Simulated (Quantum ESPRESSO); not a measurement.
## GaAs (6H polytype, cell built by hand): band edges, effective masses and transport

Wanted: the gap, valleys, effective masses and constant-relaxation-time transport of GaAs (6H polytype, cell built by hand).

Method: DFT PBEsol, scalar-relativistic, plane waves, GBRV ultrasoft pseudopotentials, in Quantum ESPRESSO 7.5.

### 1. Set-up

It takes space group P6_3mc (No. 186, hexagonal). The conventional cell has a = 3.998 Å, b = 3.998 Å, c = 19.586 Å, α = 90.00°, β = 90.00°, γ = 120.00°. Nearest to Ga lie 4 As at 2.45 Å. As has 4 Ga at 2.45 Å nearest. Nearest to As lie 4 Ga at 2.45 Å. Nearest to As lie 4 Ga at 2.45 Å. Farther neighbours are not listed.

### 2. A first look on a coarse mesh

A coarse mesh with broad smearing shows cheaply whether there is a gap and how far the cell is from rest. The later settings follow from it.

File probe.in:

```
&CONTROL
  calculation = 'scf'
  prefix      = 'x'
  outdir      = './tmp'
  pseudo_dir  = './pseudo'
  tprnfor     = .true.
  tstress     = .true.
  verbosity   = 'high'
/
&SYSTEM
  ibrav       = 0
  nat         = 12
  ntyp        = 2
  ecutwfc     = 45.0
  ecutrho     = 270.0
  occupations = 'smearing'
  smearing    = 'gaussian'
  degauss     = 0.01
/
&ELECTRONS
  conv_thr         = 1.0d-07
  mixing_beta      = 0.7
  electron_maxstep = 100
/
ATOMIC_SPECIES
 Ga     69.7230  Ga.upf
 As     74.9216  As.upf
CELL_PARAMETERS angstrom
     3.998000000    0.000000000    0.000000000
    -1.999000000    3.462370000    0.000000000
     0.000000000    0.000000000   19.586120000
ATOMIC_POSITIONS crystal
 Ga     0.000000000   0.000000000   0.000000000
 Ga     0.333333000   0.666667000   0.166667000
 Ga     0.666667000   0.333333000   0.333333000
 Ga     0.000000000   0.000000000   0.500000000
 Ga     0.666667000   0.333333000   0.666667000
 Ga     0.333333000   0.666667000   0.833333000
 As     0.000000000   0.000000000   0.125000000
 As     0.333333000   0.666667000   0.291667000
 As     0.666667000   0.333333000   0.458333000
 As     0.000000000   0.000000000   0.625000000
 As     0.666667000   0.333333000   0.791667000
 As     0.333333000   0.666667000   0.958333000
K_POINTS automatic
 6 6 1 0 0 0
```

Run with:

```console
> OMP_NUM_THREADS=1 mpirun -n 4 pw.x -nk 4 -in probe.in > probe.out
```

What it wrote:

```text
Program PWSCF v.7.5

     This program is part of the open-source Quantum ESPRESSO suite
     for quantum simulation of materials; please cite
         "P. Giannozzi et al., J. Phys.:Condens. Matter 21 395502 (2009);
         "P. Giannozzi et al., J. Phys.:Condens. Matter 29 465901 (2017);
         "P. Giannozzi et al., J. Chem. Phys. 152 154105 (2020);
     in publications or presentations arising from this work. More details at

     Message from routine setup:
     using ibrav=0 with symmetry is DISCOURAGED, use correct ibrav instead

     G-vector sticks info
     --------------------
     sticks:   dense  smooth     PW     G-vecs:    dense   smooth      PW
     Sum        1069     703    211               137281    74505   11875

     Using Slab Decomposition

     bravais-lattice index     =            0
     lattice parameter (alat)  =       7.5551  a.u.
     unit-cell volume          =    1829.6216 (a.u.)^3
     number of atoms/cell      =           12
     number of atomic types    =            2
     number of electrons       =       144.00
     number of Kohn-Sham states=           86
     kinetic-energy cutoff     =      45.0000  Ry
     charge density cutoff     =     270.0000  Ry
     scf convergence threshold =      1.0E-07
     mixing beta               =       0.7000
     number of iterations used =            8  plain     mixing
     Exchange-correlation= SLA  PW   PSX  PSC
                           (   1   4  10   8   0   0   0)

     celldm(1)=   7.555125  celldm(2)=   0.000000  celldm(3)=   0.000000
     celldm(4)=   0.000000  celldm(5)=   0.000000  celldm(6)=   0.000000

     crystal axes: (cart. coord. in units of alat)
               a(1) = (   1.000000   0.000000   0.000000 )
               a(2) = (  -0.500000   0.866026   0.000000 )
               a(3) = (   0.000000   0.000000   4.898979 )

     reciprocal axes: (cart. coord. in units 2 pi/alat)
               b(1) = (  1.000000  0.577350 -0.000000 )
               b(2) = (  0.000000  1.154700  0.000000 )
               b(3) = (  0.000000 -0.000000  0.204124 )

     PseudoPot. # 1 for Ga read from file:
     ./pseudo/Ga.upf
     Pseudo is Ultrasoft + core correction, Zval = 19.0
     Using radial grid of  871 points,  6 beta functions with:
                l(1) =   0
                l(2) =   0
                l(3) =   1
                l(4) =   1
                l(5) =   2
                l(6) =   2
     Q(r) pseudized with  8 coefficients,  rinner =    1.250   1.250   1.250
                                                       1.250   1.250

     PseudoPot. # 2 for As read from file:
     ./pseudo/As.upf
     Pseudo is Ultrasoft + core correction, Zval =  5.0
     Using radial grid of  875 points,  6 beta functions with:
                l(1) =   0
                l(2) =   0
                l(3) =   1
                l(4) =   1
                l(5) =   2
                l(6) =   2
     Q(r) pseudized with  8 coefficients,  rinner =    1.300   1.300   1.300
                                                       1.300   1.300

     atomic species   valence    mass     pseudopotential
     Ga               19.00    69.72300     Ga( 1.00)
     As                5.00    74.92160     As( 1.00)

     12 Sym. Ops. (no inversion) found ( 6 have fractional translation)

                                    s                        frac. trans.

      isym =  1     identity

 cryst.   s( 1) = (     1          0          0      )
                  (     0          1          0      )
                  (     0          0          1      )

 cart.    s( 1) = (  1.0000000  0.0000000  0.0000000 )
                  (  0.0000000  1.0000000  0.0000000 )
                  (  0.0000000  0.0000000  1.0000000 )

      isym =  2     180 deg rotation - cart. axis [0,0,1]

 cryst.   s( 2) = (    -1          0          0      )    f =(  0.0000000 )
                  (     0         -1          0      )       (  0.0000000 )
                  (     0          0          1      )       ( -0.5000000 )

 cart.    s( 2) = ( -1.0000000  0.0000000  0.0000000 )    f =(  0.0000000 )
                  (  0.0000000 -1.0000000  0.0000000 )       (  0.0000000 )
                  (  0.0000000  0.0000000  1.0000000 )       ( -2.4494897 )

      isym =  3      60 deg rotation - cryst. axis [0,0,1]

 cryst.   s( 3) = (     1          1          0      )    f =(  0.0000000 )
                  (    -1          0          0      )       (  0.0000000 )
                  (     0          0          1      )       ( -0.5000000 )

 cart.    s( 3) = (  0.5000000 -0.8660253  0.0000000 )    f =(  0.0000000 )
                  (  0.8660255  0.5000000  0.0000000 )       (  0.0000000 )
                  (  0.0000000  0.0000000  1.0000000 )       ( -2.4494897 )

      isym =  4      60 deg rotation - cryst. axis [0,0,-1]

 cryst.   s( 4) = (     0         -1          0      )    f =(  0.0000000 )
                  (     1          1          0      )       (  0.0000000 )
                  (     0          0          1      )       ( -0.5000000 )

 cart.    s( 4) = (  0.5000000  0.8660253  0.0000000 )    f =(  0.0000000 )
                  ( -0.8660255  0.5000000  0.0000000 )       (  0.0000000 )
                  (  0.0000000  0.0000000  1.0000000 )       ( -2.4494897 )

      isym =  5     120 deg rotation - cryst. axis [0,0,1]

 cryst.   s( 5) = (     0          1          0      )
                  (    -1         -1          0      )
                  (     0          0          1      )

 cart.    s( 5) = ( -0.5000000 -0.8660253  0.0000000 )
                  (  0.8660255 -0.5000000  0.0000000 )
                  (  0.0000000  0.0000000  1.0000000 )

      isym =  6     120 deg rotation - cryst. axis [0,0,-1]

 cryst.   s( 6) = (    -1         -1          0      )
                  (     1          0          0      )
                  (     0          0          1      )

 cart.    s( 6) = ( -0.5000000  0.8660253  0.0000000 )
                  ( -0.8660255 -0.5000000  0.0000000 )
                  (  0.0000000  0.0000000  1.0000000 )

      isym =  7     inv. 180 deg rotation - cart. axis [0,1,0]

 cryst.   s( 7) = (     1          0          0      )    f =(  0.0000000 )
                  (    -1         -1          0      )       (  0.0000000 )
                  (     0          0          1      )       ( -0.5000000 )

 cart.    s( 7) = (  1.0000000  0.0000000  0.0000000 )    f =(  0.0000000 )
                  (  0.0000000 -1.0000000  0.0000000 )       (  0.0000000 )
                  (  0.0000000  0.0000000  1.0000000 )       ( -2.4494897 )

[...]
1.0000   1.0000   1.0000   1.0000   1.0000   1.0000   1.0000   1.0000
     1.0000   1.0000   1.0000   1.0000   1.0000   1.0000   1.0000   1.0000
[...]
0.0000   0.0000   0.0000   0.0000   0.0000   0.0000

          k = 0.0000 0.1925 0.0000 (  9282 PWs)   bands (ev):

[...]
11.2084  11.3065  11.4621  11.7082  11.8681  11.9399

     occupation numbers
[...]
0.0000   0.0000   0.0000   0.0000   0.0000   0.0000

          k = 0.0000 0.3849 0.0000 (  9352 PWs)   bands (ev):

[...]
11.0145  11.3562  11.7607  12.0066  12.5055  12.7880

     occupation numbers
[...]
0.0000   0.0000   0.0000   0.0000   0.0000   0.0000

          k = 0.0000-0.5774 0.0000 (  9370 PWs)   bands (ev):

[...]
10.8286  11.5562  11.6866  11.7460  12.5196  12.7784

     occupation numbers
[...]
0.0000   0.0000   0.0000   0.0000   0.0000   0.0000

          k = 0.1667 0.2887 0.0000 (  9340 PWs)   bands (ev):

[...]
11.1233  11.1327  11.2816  11.8905  11.8984  12.0146

     occupation numbers
[...]
0.0000   0.0000   0.0000   0.0000   0.0000   0.0000

          k = 0.1667 0.4811 0.0000 (  9328 PWs)   bands (ev):

[...]
11.1079  11.2663  11.5940  11.9093  12.2830  12.6039

     occupation numbers
[...]
0.0000   0.0000   0.0000   0.0000   0.0000   0.0000

          k = 0.3333 0.5774 0.0000 (  9318 PWs)   bands (ev):

[...]
11.4307  12.9781  13.0515  13.0515  13.3480  13.3486

     occupation numbers
[...]
1.0000   1.0000   1.0000   1.0000   1.0000   1.0000   1.0000   1.0000
     1.0000   1.0000   1.0000   1.0000   1.0000   1.0000   1.0000   1.0000
     1.0000   1.0000   1.0000   1.0000   1.0000   1.0000   1.0000   1.0000
     1.0000   1.0000   1.0000   1.0000   1.0000   1.0000   1.0000   1.0000
     1.0000   1.0000   1.0000   1.0000   1.0000   1.0000   1.0000   1.0000
     1.0000   1.0000   1.0000   1.0000   1.0000   1.0000   1.0000   1.0000
     1.0000   1.0000   1.0000   1.0000   1.0000   1.0000   1.0000   1.0000
     0.0000   0.0000   0.0000   0.0000   0.0000   0.0000   0.0000   0.0000
     0.0000   0.0000   0.0000   0.0000   0.0000   0.0000

     the Fermi energy is     7.4279 ev

!    total energy              =   -2730.11794428 Ry
     estimated scf accuracy    <       0.00000006 Ry
     smearing contrib. (-TS)   =      -0.00002833 Ry
     internal energy E=F+TS    =   -2730.11791596 Ry

     The total energy is F=E-TS. E is the sum of the following terms:
     one-electron contribution =   -2443.26365856 Ry
     hartree contribution      =    1268.10315910 Ry
     xc contribution           =    -475.86018163 Ry
     ewald contribution        =   -1079.09723487 Ry

     convergence has been achieved in  12 iterations

     Forces acting on atoms (cartesian axes, Ry/au):

     atom    1 type  1   force =    -0.00000000   -0.00000000   -0.00209737
     atom    2 type  1   force =     0.00000000    0.00000000    0.00177471
     atom    3 type  1   force =    -0.00000000    0.00000000    0.00035666
     atom    4 type  1   force =     0.00000000    0.00000000   -0.00209737
     atom    5 type  1   force =    -0.00000000   -0.00000000    0.00177471
     atom    6 type  1   force =     0.00000000   -0.00000000    0.00035666
     atom    7 type  2   force =     0.00000000   -0.00000000    0.00289514
     atom    8 type  2   force =     0.00000000    0.00000000   -0.00063722
     atom    9 type  2   force =    -0.00000000    0.00000000   -0.00229192
     atom   10 type  2   force =     0.00000000    0.00000000    0.00289514
     atom   11 type  2   force =     0.00000000    0.00000000   -0.00063722
     atom   12 type  2   force =    -0.00000000   -0.00000000   -0.00229192
     The non-local contrib.  to forces
     atom    1 type  1   force =    -0.00000000    0.00000000   -0.00087005
     atom    2 type  1   force =     0.00000000   -0.00000000   -0.02075593
     atom    3 type  1   force =     0.00000000   -0.00000000   -0.00249050
     atom    4 type  1   force =     0.00000000    0.00000000   -0.00087005
[...]
The ionic contribution  to forces
[...]
The local contribution  to forces
[...]
The core correction contribution to forces
[...]
The Hubbard contrib.    to forces
[...]
The SCF correction term to forces
[...]
atom    5 type  1   force =     0.00000010   -0.00000006    0.00033453
     atom    6 type  1   force =    -0.00000010    0.00000006   -0.00012097
     atom    7 type  2   force =     0.00000000   -0.00000000    0.00006078
     atom    8 type  2   force =    -0.00000000    0.00000000   -0.00003424
     atom    9 type  2   force =     0.00000000   -0.00000000   -0.00003407
     atom   10 type  2   force =    -0.00000000    0.00000000    0.00006078
     atom   11 type  2   force =     0.00000000   -0.00000000   -0.00003424
     atom   12 type  2   force =    -0.00000000    0.00000000   -0.00003407

     Total force =     0.006590     Total SCF correction =     0.000547

     Computing stress (Cartesian axis) and pressure

          total   stress  (Ry/bohr**3)                   (kbar)     P=       -1.37
  -0.00001285   0.00000000   0.00000000           -1.89        0.00        0.00
  -0.00000000  -0.00001285   0.00000000           -0.00       -1.89        0.00
   0.00000000   0.00000000  -0.00000232            0.00        0.00       -0.34

     kinetic stress (kbar)   8751.33     -0.00      0.00
                                0.00   8751.32      0.00
                                0.00      0.00   8750.28

     local   stress (kbar)  -7782.07      0.00     -0.00
                                0.00  -7782.07     -0.00
                               -0.00     -0.00  -8209.13

     nonloc. stress (kbar)   1411.96      0.00     -0.00
                                0.00   1411.96      0.00
                                0.00      0.00   1413.80

     hartree stress (kbar)  33927.14     -0.00      0.00
                               -0.00  33927.14      0.00
                                0.00      0.00  34103.64

     exc-cor stress (kbar)   9898.43      0.00      0.00
                                0.00   9898.43      0.00
                                0.00      0.00   9898.48

     corecor stress (kbar) -17204.55     -0.00     -0.00
                               -0.00 -17204.55      0.00
                               -0.00      0.00 -17204.18

     ewald   stress (kbar) -29004.12     -0.00     -0.00
                               -0.00 -29004.13      0.00
                               -0.00      0.00 -28753.23

     hubbard stress (kbar)      0.00      0.00      0.00
                                0.00      0.00      0.00
                                0.00      0.00      0.00

     DFT-D   stress (kbar)      0.00      0.00      0.00
[...]
XDM     stress (kbar)      0.00      0.00      0.00
[...]
dft-nl  stress (kbar)      0.00      0.00      0.00
                                0.00      0.00      0.00
                                0.00      0.00      0.00

     TS-vdW  stress (kbar)      0.00      0.00      0.00
                                0.00      0.00      0.00
                                0.00      0.00      0.00

     MDB     stress (kbar)      0.00      0.00      0.00
                                0.00      0.00      0.00
                                0.00      0.00      0.00

     3D-RISM stress (kbar)      0.00      0.00      0.00
                                0.00      0.00      0.00
                                0.00      0.00      0.00

     Writing all to output data dir ./tmp/x.save/ :
     XML data file, charge density, pseudopotentials, collected wavefunctions

   JOB DONE.
```

The job ended after 73 s (4 MPI ranks of Arm Neoverse V1, shared host; peak memory 0.3 GiB).

A gap read on the k-mesh alone can miss the band edges.

Numbers from this step:

```
free energy                  : -37145.1469 eV
energy per atom              : -3095.4289 eV
volume per atom              : 22.59 Å³
pressure                     : -0.1373 GPa
gap on the ground-state mesh : 0.4558 eV
```

Force by atom:

```
atom  x (eV/Å)  y (eV/Å)  z (eV/Å)    size
 Ga1    0.0000    0.0000   -0.0539  0.0539
 Ga2    0.0000    0.0000    0.0456  0.0456
 Ga3    0.0000    0.0000    0.0092  0.0092
 Ga4    0.0000    0.0000   -0.0539  0.0539
 Ga5    0.0000    0.0000    0.0456  0.0456
 Ga6    0.0000    0.0000    0.0092  0.0092
 As7    0.0000    0.0000    0.0744  0.0744
 As8    0.0000    0.0000   -0.0164  0.0164
 As9    0.0000    0.0000   -0.0589  0.0589
As10    0.0000    0.0000    0.0744  0.0744
As11    0.0000    0.0000   -0.0164  0.0164
As12    0.0000    0.0000   -0.0589  0.0589
```

The cell starts near rest (-0.1 GPa), and the mesh shows a gap of 0.46 eV.

(Continued in part 2 of 8.)

[Launcher and loader lines and one remark on files are left out of these logs.]

[Logs are printed without paths, hosts, clocks, repeated set-up lines and the standing remarks that a program may print on its own settings, such as how far it seeks lower states.]

[Hosts, paths, dates, database ids (printed as entryN), source tags and the programs' standing remarks are cut or masked in the printed files.]
